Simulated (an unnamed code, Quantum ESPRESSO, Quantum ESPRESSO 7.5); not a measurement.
## From contact to tunnelling: vacuum gaps between two Al(100) faces

How fast does transmission decay with width? The series: vacuum gaps between two Al(100) faces.

Program: Quantum ESPRESSO 7.5. Level of theory: plane-wave DFT, PBE, GBRV ultrasoft pseudopotentials (cross-check by the unnamed code with PAW datasets). Results are calculated unless marked as measured.

Report form: the programs' logs are mostly left out.

### 1. The starting structure

The cell holds 12 atoms: 12 Al. Cell: a = 2.857 Å, b = 2.857 Å, c = 27.220 Å, α = 90.0°, β = 90.0°, γ = 90.0°. It derives from Al. Regions: left lead, 6 atoms (6 Al); right lead, 6 atoms (6 Al). The structure is stacked along c, and the current runs across the ab planes.

### 2. SCF with pw.x, 5 Å

One periodic cell holds a stretch of lead, the junction and more lead; the atoms stay as built.

j0.scf.in reads:

```
&control
  prefix = 'j0.scf'
  outdir = './out'
  pseudo_dir = './pseudo'
  calculation = 'scf'
  tprnfor = .true.
/
&system
  ibrav = 0
  nat = 12
  ntyp = 1
  ecutwfc = 40
  ecutrho = 200
  occupations = 'smearing'
  smearing = 'mv'
  degauss = 0.01
/
&electrons
  conv_thr = 1e-07
  mixing_beta = 0.25
  electron_maxstep = 120
  mixing_mode = 'local-TF'
/
ATOMIC_SPECIES
  Al  26.9815  al_pbe_v1.uspp.F.UPF
CELL_PARAMETERS angstrom
  2.85671139599365 0.00000000000000 0.00000000000000
  0.00000000000000 2.85671139599365 0.00000000000000
  0.00000000000000 0.00000000000000 27.22000000000000
ATOMIC_POSITIONS crystal
  Al  0.000000000000 0.000000000000 0.000000000000
  Al  0.500000000000 0.500000000000 0.074210139603
  Al  0.000000000000 0.000000000000 0.148420279206
  Al  0.500000000000 0.500000000000 0.222630418810
  Al  0.000000000000 0.000000000000 0.296840558413
  Al  0.500000000000 0.500000000000 0.371050698016
  Al  0.000000000000 0.000000000000 0.554739162381
  Al  0.500000000000 0.500000000000 0.628949301984
  Al  0.000000000000 0.000000000000 0.703159441587
  Al  0.500000000000 0.500000000000 0.777369581190
  Al  0.000000000000 0.000000000000 0.851579720794
  Al  0.500000000000 0.500000000000 0.925789860397
K_POINTS automatic
  8 8 1 0 0 0
```

The run is started by

```bash
$ OMP_NUM_THREADS=1 mpirun -n 2 pw.x -nk 2 -in j0.scf.in > j0.scf.out
```

On 2 MPI ranks of Arm Neoverse N1, shared host.

Read from the output:

* free energy: -1094.1621 eV
* Fermi energy: 6.625 eV

The run needed 20 iterations to bring the estimated error under 1e-07 Ry; the largest force on any atom, held or free, is 0.15 eV/Å.

### 3. Transmission with pwcond.x, 5 Å

prefixt takes both regions from one run: the lead from 0 to bdl, the scattering region from bdl to bds (units of alat). ikind = 1 puts the same lead on both sides. The program's T_tot counts both spins in a run without spin; the tables below give T per spin.

j0.cond.in reads:

```
&inputcond
  outdir = './out'
  prefixt = 'j0.scf'
  tran_file = 'j0.cond.dat'
  bdl = 2.8284271247
  bds = 9.5284389029
  ikind = 1
  ewind = 4.0
  epsproj = 1e-05
  nz1 = 7
  energy0 = 0.4
  denergy = -0.4
/
15
  0.00000000 0.00000000 0.01562500
  0.00000000 0.12500000 0.06250000
  0.00000000 0.25000000 0.06250000
  0.00000000 0.37500000 0.06250000
  0.00000000 0.50000000 0.03125000
  0.12500000 0.12500000 0.06250000
  0.12500000 0.25000000 0.12500000
  0.12500000 0.37500000 0.12500000
  0.12500000 0.50000000 0.06250000
  0.25000000 0.25000000 0.06250000
  0.25000000 0.37500000 0.12500000
  0.25000000 0.50000000 0.06250000
  0.37500000 0.37500000 0.06250000
  0.37500000 0.50000000 0.06250000
  0.50000000 0.50000000 0.01562500
3
```

The run is started by

```bash
$ OMP_NUM_THREADS=1 mpirun -n 2 pwcond.x -in j0.cond.in > j0.cond.out
```

This step gave:

| Item | Value |
| --- | --- |
| lead channels at the Fermi level, one spin | 1.703 |
| transmission at the Fermi level, one spin | 0.05881 |
| conductance | 0.05881 G₀ |

Per spin; mean over the k mesh across the current. Table of open channels, zone mean by energy, zero at the Fermi level:

```tsv
energy (eV)	open channels, zone mean
-0.400	1.58
0.000	1.70
0.400	1.86
```

Per spin; mean over the k mesh across the current. The transmission, zone mean by energy, zero at the Fermi level:

```tsv
energy (eV)	transmission, zone mean
-0.400	0.0736
0.000	0.0588
0.400	0.0407
```

At 0.000 eV; k in fractions of b1, b2. Transmission by k point:

```tsv
k1	k2	weight	t	channels
0	0	0.01562	0.1392	1
0	0.125	0.0625	0.1096	1
0	0.25	0.0625	0.03206	2
0	0.375	0.0625	5.44e-4	1
0	0.5	0.03125	0.02337	2
0.125	0.125	0.0625	0.08369	1
0.125	0.25	0.125	0.01319	2
0.125	0.375	0.125	0.2707	1
0.125	0.5	0.0625	0.01898	2
0.25	0.25	0.0625	3.42e-5	1
0.25	0.375	0.125	0.02881	2
0.25	0.5	0.0625	0.009779	2
0.375	0.375	0.0625	0.01089	3
0.375	0.5	0.0625	0.003221	2
0.5	0.5	0.01562	8.68e-4	4
```

### 4. Cross-check with the unnamed code, 5 Å

A second code with its own PAW datasets, on the same atoms.

Level of this step: plane-wave DFT, PBE, unnamed-code PAW (unnamed code).

input.yaml reads:

```yaml
crystal:
  lattice:
    - [2.856711396, 0.0, 0.0]
    - [0.0, 2.856711396, 0.0]
    - [0.0, 0.0, 27.22]
  atoms:
    - { symbol: Al, position: [0.0, 0.0, 0.0] }
    - { symbol: Al, position: [0.5, 0.5, 0.0742101396] }
    - { symbol: Al, position: [0.0, 0.0, 0.1484202792] }
    - { symbol: Al, position: [0.5, 0.5, 0.2226304188] }
    - { symbol: Al, position: [0.0, 0.0, 0.2968405584] }
    - { symbol: Al, position: [0.5, 0.5, 0.371050698] }
    - { symbol: Al, position: [0.0, 0.0, 0.5547391624] }
    - { symbol: Al, position: [0.5, 0.5, 0.628949302] }
    - { symbol: Al, position: [0.0, 0.0, 0.7031594416] }
    - { symbol: Al, position: [0.5, 0.5, 0.7773695812] }
    - { symbol: Al, position: [0.0, 0.0, 0.8515797208] }
    - { symbol: Al, position: [0.5, 0.5, 0.9257898604] }
kpoints:
  mp_grid: { grid: [8, 8, 1] }
hamiltonian:
  xc: pbe
scf:
  occupations: { method: fermi_dirac, width: 0.1 }
  convergence: { dr2_threshold: 1.0e-08 }
output:
  transmission: { leads: [[0, 2]], e_range: [-0.4, 0.4], de: 0.4, kmesh: [8, 8] }
  write_potential: true
  write_density: true
  volumetric_format: npy
  elf: true
```

The run is started by

```bash
$ dft run input.yaml --threads 2 --pin off --max-ram 4096MiB --backend cpu --events-out ev --progress --plain --runs-dir out
```

It took 21 s on 2 threads; peak memory 0.42 GiB.

Numbers from this step:

| Quantity | Value |
| --- | --- |
| free energy | -6449.1230 eV |
| energy at zero smearing | -6449.0409 eV |
| smearing term TS | 0.1642 eV |
| Fermi energy | 6.637 eV |
| symmetry operations | 16 |
| transmission at the Fermi level, one spin | 0.05157 |
| step of the lead's Hamiltonian over a period | 32.6 meV |

Per spin; mean over the k mesh across the current. Table of transmission, zone mean by energy, zero at the Fermi level:

```tsv
energy (eV)	transmission, zone mean
-0.400	0.0753
0.000	0.0516
0.400	0.0403
```

Per spin; mean over the k mesh across the current. Table of open channels, zone mean by energy, zero at the Fermi level:

```tsv
energy (eV)	open channels, zone mean
-0.400	1.64
0.000	1.70
0.400	1.86
```

Valence density in the ca plane at fractional y = 0.000, with atoms of Al within 0.2 Å of it. It is the smooth field of the valence electrons, not physical close to the nuclei.

Ten even steps from '0' (0.01 e/Å³) to '9' (0.22 e/Å³), each cell a mean:
```
65579733588644321000002564347875567853368755
76679976898765421000001477779876678986799766
88888999998887531000001368999888888999999888
99988899988998642000001357998889988899998899
88888999998888631000001358999888888899998888
77789988998776431000001468899887778998899877
65679854698654321000002476458876668974489765
55578632487543210000002564336865567842368755
```
Columns run along c (16.0 Å, from fractional 0.21 to 0.79 of the cell), rows up along a (2.9 Å). Atoms in or near the plane, at fractional coordinates: Al at (0.30, 0.00), Al at (0.55, 0.00), Al at (0.70, 0.00).

Electrostatic potential energy in the ca plane at fractional y = 0.000, with atoms of Al within 0.2 Å of it. With pseudopotentials it is smooth inside the atoms' cores, unlike the true potential.

Ten even steps from '0' (-11 eV) to '9' (11 eV), each cell a mean:
```
89874024016899999999998611420488987204304788
88886200047888999999999740002688887510026888
87887644578888899999999875446788788754467887
77788877788877899999999987778887778877778877
87788766678877899999999986667887788876678877
88887411267888899999999852114788888631147888
88885011027889999999998620101588887301104788
89874045116899999999998602540478986115403789
```
Columns run along c (16.0 Å, from fractional 0.21 to 0.79 of the cell; values clipped at the 3rd and 97th percentile), rows up along a (2.9 Å). Atoms in or near the plane, at fractional coordinates: Al at (0.30, 0.00), Al at (0.55, 0.00), Al at (0.70, 0.00).

The unnamed code finds T = 0.0516 against pwcond's 0.0588.

### 5. Ground state, 6 Å

Level of this step: plane-wave DFT, PBE, GBRV ultrasoft pseudopotentials (Quantum ESPRESSO 7.5).

j1.scf.in reads:

```
&control
  prefix = 'j1.scf'
  outdir = './out'
  pseudo_dir = './pseudo'
  calculation = 'scf'
  tprnfor = .true.
/
&system
  ibrav = 0
  nat = 12
  ntyp = 1
  ecutwfc = 40
  ecutrho = 200
  occupations = 'smearing'
  smearing = 'mv'
  degauss = 0.01
/
&electrons
  conv_thr = 1e-07
  mixing_beta = 0.25
  electron_maxstep = 120
  mixing_mode = 'local-TF'
/
ATOMIC_SPECIES
  Al  26.9815  al_pbe_v1.uspp.F.UPF
CELL_PARAMETERS angstrom
  2.85671139599365 0.00000000000000 0.00000000000000
  0.00000000000000 2.85671139599365 0.00000000000000
  0.00000000000000 0.00000000000000 28.22000000000000
ATOMIC_POSITIONS crystal
  Al  0.000000000000 0.000000000000 0.000000000000
  Al  0.500000000000 0.500000000000 0.071580439405
  Al  0.000000000000 0.000000000000 0.143160878809
  Al  0.500000000000 0.500000000000 0.214741318214
  Al  0.000000000000 0.000000000000 0.286321757619
  Al  0.500000000000 0.500000000000 0.357902197023
  Al  0.000000000000 0.000000000000 0.570517363572
  Al  0.500000000000 0.500000000000 0.642097802977
  Al  0.000000000000 0.000000000000 0.713678242381
  Al  0.500000000000 0.500000000000 0.785258681786
  Al  0.000000000000 0.000000000000 0.856839121191
  Al  0.500000000000 0.500000000000 0.928419560595
K_POINTS automatic
  8 8 1 0 0 0
```

The run is started by

```bash
$ OMP_NUM_THREADS=1 mpirun -n 2 pw.x -nk 2 -in j1.scf.in > j1.scf.out
```

This step gave:

- free energy: -1094.1608 eV
- Fermi energy: 6.250 eV

### 6. Transmission with pwcond.x, 6 Å

j1.cond.in, as its differences from the input of step 3:

```diff
@@ -2,6 +2,6 @@
   outdir = './out'
-  prefixt = 'j0.scf'
-  tran_file = 'j0.cond.dat'
+  prefixt = 'j1.scf'
+  tran_file = 'j1.cond.dat'
   bdl = 2.8284271247
-  bds = 9.5284389029
+  bds = 9.8784917649
   ikind = 1
```

The run is started by

```bash
$ OMP_NUM_THREADS=1 mpirun -n 2 pwcond.x -in j1.cond.in > j1.cond.out
```

Hardware: 2 MPI ranks.

The run finished, but its numbers are not taken as the system's. The fault: a transmission that the second code doesn't bear out within a factor of two.

### 7. The same in the unnamed code, 6 Å

Level of this step: plane-wave DFT, PBE, unnamed-code PAW (unnamed code).

input.yaml, the sections that differ from step 4:

```yaml
crystal:
  lattice:
    - [2.856711396, 0.0, 0.0]
    - [0.0, 2.856711396, 0.0]
    - [0.0, 0.0, 28.22]
  atoms:
    - { symbol: Al, position: [0.0, 0.0, 0.0] }
    - { symbol: Al, position: [0.5, 0.5, 0.0715804394] }
    - { symbol: Al, position: [0.0, 0.0, 0.1431608788] }
    - { symbol: Al, position: [0.5, 0.5, 0.2147413182] }
    - { symbol: Al, position: [0.0, 0.0, 0.2863217576] }
    - { symbol: Al, position: [0.5, 0.5, 0.357902197] }
    - { symbol: Al, position: [0.0, 0.0, 0.5705173636] }
    - { symbol: Al, position: [0.5, 0.5, 0.642097803] }
    - { symbol: Al, position: [0.0, 0.0, 0.7136782424] }
    - { symbol: Al, position: [0.5, 0.5, 0.7852586818] }
    - { symbol: Al, position: [0.0, 0.0, 0.8568391212] }
    - { symbol: Al, position: [0.5, 0.5, 0.9284195606] }
# kpoints, hamiltonian, scf, output: as in step 4
```

The run is started by

```bash
$ dft run input.yaml --threads 2 --pin off --max-ram 4096MiB --backend cpu --events-out ev --progress --plain --runs-dir out
```

Run time: 24 s. Hardware: 2 threads; peak memory 0.44 GiB.

Numbers from this step:

| Property | Result |
| --- | --- |
| free energy | -6449.1175 eV |
| energy at zero smearing | -6449.0386 eV |
| smearing term TS | 0.1578 eV |
| Fermi energy | 6.260 eV |
| transmission at the Fermi level, one spin | 0.06860 |
| step of the lead's Hamiltonian over a period | 28.3 meV |

Per spin; mean over the k mesh across the current. The transmission, zone mean by energy, zero at the Fermi level:

```tsv
energy (eV)	transmission, zone mean
-0.400	0.00321
0.000	0.0686
0.400	0.00708
```

### 8. Self-consistent run, 7 Å

Level of this step: plane-wave DFT, PBE, GBRV ultrasoft pseudopotentials (Quantum ESPRESSO 7.5).

j2.scf.in reads:

```
&control
  prefix = 'j2.scf'
  outdir = './out'
  pseudo_dir = './pseudo'
  calculation = 'scf'
  tprnfor = .true.
/
&system
  ibrav = 0
  nat = 12
  ntyp = 1
  ecutwfc = 40
  ecutrho = 200
  occupations = 'smearing'
  smearing = 'mv'
  degauss = 0.01
/
&electrons
  conv_thr = 1e-07
  mixing_beta = 0.25
  electron_maxstep = 120
  mixing_mode = 'local-TF'
/
ATOMIC_SPECIES
  Al  26.9815  al_pbe_v1.uspp.F.UPF
CELL_PARAMETERS angstrom
  2.85671139599365 0.00000000000000 0.00000000000000
  0.00000000000000 2.85671139599365 0.00000000000000
  0.00000000000000 0.00000000000000 29.22000000000000
ATOMIC_POSITIONS crystal
  Al  0.000000000000 0.000000000000 0.000000000000
  Al  0.500000000000 0.500000000000 0.069130732375
  Al  0.000000000000 0.000000000000 0.138261464750
  Al  0.500000000000 0.500000000000 0.207392197125
  Al  0.000000000000 0.000000000000 0.276522929500
  Al  0.500000000000 0.500000000000 0.345653661875
  Al  0.000000000000 0.000000000000 0.585215605749
  Al  0.500000000000 0.500000000000 0.654346338125
  Al  0.000000000000 0.000000000000 0.723477070500
  Al  0.500000000000 0.500000000000 0.792607802875
  Al  0.000000000000 0.000000000000 0.861738535250
  Al  0.500000000000 0.500000000000 0.930869267625
K_POINTS automatic
  8 8 1 0 0 0
```

The run is started by

```bash
$ OMP_NUM_THREADS=1 mpirun -n 2 pw.x -nk 2 -in j2.scf.in > j2.scf.out
```

Numbers from this step:

| Quantity | Value |
| --- | --- |
| free energy | -1094.1628 eV |
| Fermi energy | 5.890 eV |

### 9. The open system, 7 Å

j2.cond.in, as its differences from the input of step 6:

```diff
@@ -2,6 +2,6 @@
   outdir = './out'
-  prefixt = 'j1.scf'
-  tran_file = 'j1.cond.dat'
+  prefixt = 'j2.scf'
+  tran_file = 'j2.cond.dat'
   bdl = 2.8284271247
-  bds = 9.8784917649
+  bds = 10.2285446269
   ikind = 1
```

The run is started by

```bash
$ OMP_NUM_THREADS=1 mpirun -n 2 pwcond.x -in j2.cond.in > j2.cond.out
```

Hardware: 2 MPI ranks.

This step gave:

```
transmission at the Fermi level, one spin : 0.002070
conductance                               : 0.002070 G₀
```

Per spin; mean over the k mesh across the current. Table of transmission, zone mean by energy, zero at the Fermi level:

```tsv
energy (eV)	transmission, zone mean
-0.400	4.6e-4
0.000	0.00207
0.400	0.00121
```

At 0.000 eV; k in fractions of b1, b2. Transmission by k point:

```tsv
k1	k2	weight	t	channels
0	0	0.01562	0.005913	1
0	0.125	0.0625	0.003824	1
0	0.25	0.0625	6.59e-4	2
0	0.375	0.0625	8.85e-6	1
0	0.5	0.03125	1.01e-4	2
0.125	0.125	0.0625	0.002424	1
0.125	0.25	0.125	2.31e-4	2
0.125	0.375	0.125	0.01185	1
0.125	0.5	0.0625	7.36e-5	2
0.25	0.25	0.0625	0	1
0.25	0.375	0.125	1.82e-4	2
0.25	0.5	0.0625	2.77e-5	2
0.375	0.375	0.0625	4.14e-5	3
0.375	0.5	0.0625	5.55e-6	2
0.5	0.5	0.01562	8.00e-7	4
```

### 10. The same in the unnamed code, 7 Å

Level of this step: plane-wave DFT, PBE, unnamed-code PAW (unnamed code).

input.yaml reads:

```yaml
crystal:
  lattice:
    - [2.856711396, 0.0, 0.0]
    - [0.0, 2.856711396, 0.0]
    - [0.0, 0.0, 29.22]
  atoms:
    - { symbol: Al, position: [0.0, 0.0, 0.0] }
    - { symbol: Al, position: [0.5, 0.5, 0.0691307324] }
    - { symbol: Al, position: [0.0, 0.0, 0.1382614648] }
    - { symbol: Al, position: [0.5, 0.5, 0.2073921971] }
    - { symbol: Al, position: [0.0, 0.0, 0.2765229295] }
    - { symbol: Al, position: [0.5, 0.5, 0.3456536619] }
    - { symbol: Al, position: [0.0, 0.0, 0.5852156057] }
    - { symbol: Al, position: [0.5, 0.5, 0.6543463381] }
    - { symbol: Al, position: [0.0, 0.0, 0.7234770705] }
    - { symbol: Al, position: [0.5, 0.5, 0.7926078029] }
    - { symbol: Al, position: [0.0, 0.0, 0.8617385352] }
    - { symbol: Al, position: [0.5, 0.5, 0.9308692676] }
kpoints:
  mp_grid: { grid: [8, 8, 1] }
hamiltonian:
  xc: pbe
scf:
  occupations: { method: fermi_dirac, width: 0.1 }
  convergence: { dr2_threshold: 1.0e-08 }
output:
  transmission: { leads: [[0, 2]], e_range: [-0.4, 0.4], de: 0.4, kmesh: [8, 8] }
  write_potential: true
  write_density: true
  volumetric_format: npy
```

The run is started by

```bash
$ dft run input.yaml --threads 2 --pin off --max-ram 4096MiB --backend cpu --events-out ev --progress --plain --runs-dir out
```

Wall time 23 s (2 threads); peak memory 0.45 GiB; 44 s of CPU time.

Numbers from this step:

```
free energy                                  : -6449.1186 eV
energy at zero smearing                      : -6449.0406 eV
smearing term TS                             : 0.1559 eV
Fermi energy                                 : 5.901 eV
transmission at the Fermi level, one spin    : 0.004129
step of the lead's Hamiltonian over a period : 27.1 meV
```

Per spin; mean over the k mesh across the current. Transmission, zone mean against energy, zero at the Fermi level:

```tsv
energy (eV)	transmission, zone mean
-0.400	3.7e-4
0.000	0.00413
0.400	0.00121
```

The unnamed code finds T = 0.00413 against pwcond's 0.00207.

### 11. Ground state, 8 Å

Level of this step: plane-wave DFT, PBE, GBRV ultrasoft pseudopotentials (Quantum ESPRESSO 7.5).

j3.scf.in reads:

```
&control
  prefix = 'j3.scf'
  outdir = './out'
  pseudo_dir = './pseudo'
  calculation = 'scf'
  tprnfor = .true.
/
&system
  ibrav = 0
  nat = 12
  ntyp = 1
  ecutwfc = 40
  ecutrho = 200
  occupations = 'smearing'
  smearing = 'mv'
  degauss = 0.01
/
&electrons
  conv_thr = 1e-07
  mixing_beta = 0.25
  electron_maxstep = 120
  mixing_mode = 'local-TF'
/
ATOMIC_SPECIES
  Al  26.9815  al_pbe_v1.uspp.F.UPF
CELL_PARAMETERS angstrom
  2.85671139599365 0.00000000000000 0.00000000000000
  0.00000000000000 2.85671139599365 0.00000000000000
  0.00000000000000 0.00000000000000 30.22000000000000
ATOMIC_POSITIONS crystal
  Al  0.000000000000 0.000000000000 0.000000000000
  Al  0.500000000000 0.500000000000 0.066843150232
  Al  0.000000000000 0.000000000000 0.133686300463
  Al  0.500000000000 0.500000000000 0.200529450695
  Al  0.000000000000 0.000000000000 0.267372600927
  Al  0.500000000000 0.500000000000 0.334215751158
  Al  0.000000000000 0.000000000000 0.598941098610
  Al  0.500000000000 0.500000000000 0.665784248842
  Al  0.000000000000 0.000000000000 0.732627399073
  Al  0.500000000000 0.500000000000 0.799470549305
  Al  0.000000000000 0.000000000000 0.866313699537
  Al  0.500000000000 0.500000000000 0.933156849768
K_POINTS automatic
  8 8 1 0 0 0
```

The run is started by

```bash
$ OMP_NUM_THREADS=1 mpirun -n 2 pw.x -nk 2 -in j3.scf.in > j3.scf.out
```

Read from the output:

- free energy: -1094.1638 eV
- Fermi energy: 5.552 eV

### 12. The open system, 8 Å

j3.cond.in, as its differences from the input of step 9:

```diff
@@ -2,6 +2,6 @@
   outdir = './out'
-  prefixt = 'j2.scf'
-  tran_file = 'j2.cond.dat'
+  prefixt = 'j3.scf'
+  tran_file = 'j3.cond.dat'
   bdl = 2.8284271247
-  bds = 10.2285446269
+  bds = 10.5785974888
   ikind = 1
```

The run is started by

```bash
$ OMP_NUM_THREADS=1 mpirun -n 2 pwcond.x -in j3.cond.in > j3.cond.out
```

This step gave:

```
transmission at the Fermi level, one spin : 2.08e-4
conductance                               : 2.08e-4 G₀
```

Per spin; mean over the k mesh across the current. Transmission, zone mean against energy, zero at the Fermi level:

```tsv
energy (eV)	transmission, zone mean
-0.400	5.1e-5
0.000	2.1e-4
0.400	1.9e-4
```

T goes from 0.00207 to 2.1e-4, a factor of 10.0.

(Part 1 of 2 ends here.)

[Logs are printed without paths, hosts, clocks, repeated set-up lines and the standing remarks that a program may print on its own settings, such as how far it seeks lower states.]

[Hosts, paths, dates, database ids (printed as entryN), source tags and the programs' standing remarks are cut or masked in the printed files.]

[Maps of the electrostatic potential energy from the unnamed code leave out the sawtooth potential of an applied field or a dipole correction, so their vacuum need not be flat; planar profiles and work functions include it.]
